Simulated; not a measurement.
Computed results, one entry a study.

```cif
data_mgf2
_symmetry_space_group_name_H-M 'P 1'
_symmetry_Int_Tables_number 1
_cell_length_a 3.0288
_cell_length_b 3.0288
_cell_length_c 36.7250
_cell_angle_alpha 90.000
_cell_angle_beta 90.000
_cell_angle_gamma 120.000
_cell_volume 291.76
loop_
_atom_site_label
_atom_site_type_symbol
_atom_site_fract_x
_atom_site_fract_y
_atom_site_fract_z
_atom_site_occupancy
F1 F 0.66667 0.33333 0.24506 1
Mg2 Mg 0.00000 0.00000 0.27016 1
F3 F 0.33333 0.66667 0.29527 1
F4 F 0.66667 0.33333 0.35993 1
Mg5 Mg 0.00000 0.00000 0.38504 1
F6 F 0.33333 0.66667 0.41016 1
F7 F 0.66667 0.33333 0.47489 1
Mg8 Mg 0.00000 0.00000 0.50000 1
F9 F 0.33333 0.66667 0.52511 1
F10 F 0.66667 0.33333 0.58984 1
Mg11 Mg 0.00000 0.00000 0.61496 1
F12 F 0.33333 0.66667 0.64007 1
F13 F 0.66667 0.33333 0.70473 1
Mg14 Mg 0.00000 0.00000 0.72984 1
F15 F 0.33333 0.66667 0.75494 1
_calc_subject '5-layer 1T-MgF2 (AA) in a perpendicular field'
_calc_method 'plane-wave DFT, LDA, built-in PAW (and 2 further levels or steps)'
_calc_program 'unnamed code'
_calc_settings_of_one_run 'cutoff 420 eV, 18×18×1 k-mesh, Fermi-Dirac occupations, smearing width 0.05 eV, 5 layers, stack 5-layer 1T-MgF2 (AA), PAW set soft 2'
_calc_cost '11 runs, 14 min in all on 4 threads of Arm Neoverse V1, shared host (the runs of this entry)'
_calc_notes 'The program’s warnings: xc potential rough in thin density. Semilocal functionals give gaps that are too small, and excitons are not included.'
_calc_gap_without_field '6.96 eV'
_calc_ionisation_energy_upper_face '9.84 eV'
_calc_electron_affinity_upper_face '2.88 eV'
_calc_equivalent_conductor_thickness_atoms_held '10.1 Å'
_calc_equivalent_conductor_thickness_atoms_relaxed '15.0 Å'
```

[Logs are printed without paths, hosts, clocks, repeated set-up lines and the standing remarks that a program may print on its own settings, such as how far it seeks lower states.]

[Hosts, paths, dates, database ids (printed as entryN), source tags and the programs' standing remarks are cut or masked in the printed files.]

[Maps of the electrostatic potential energy from the program leave out the sawtooth potential of an applied field or a dipole correction, so their vacuum need not be flat; planar profiles and work functions include it.]
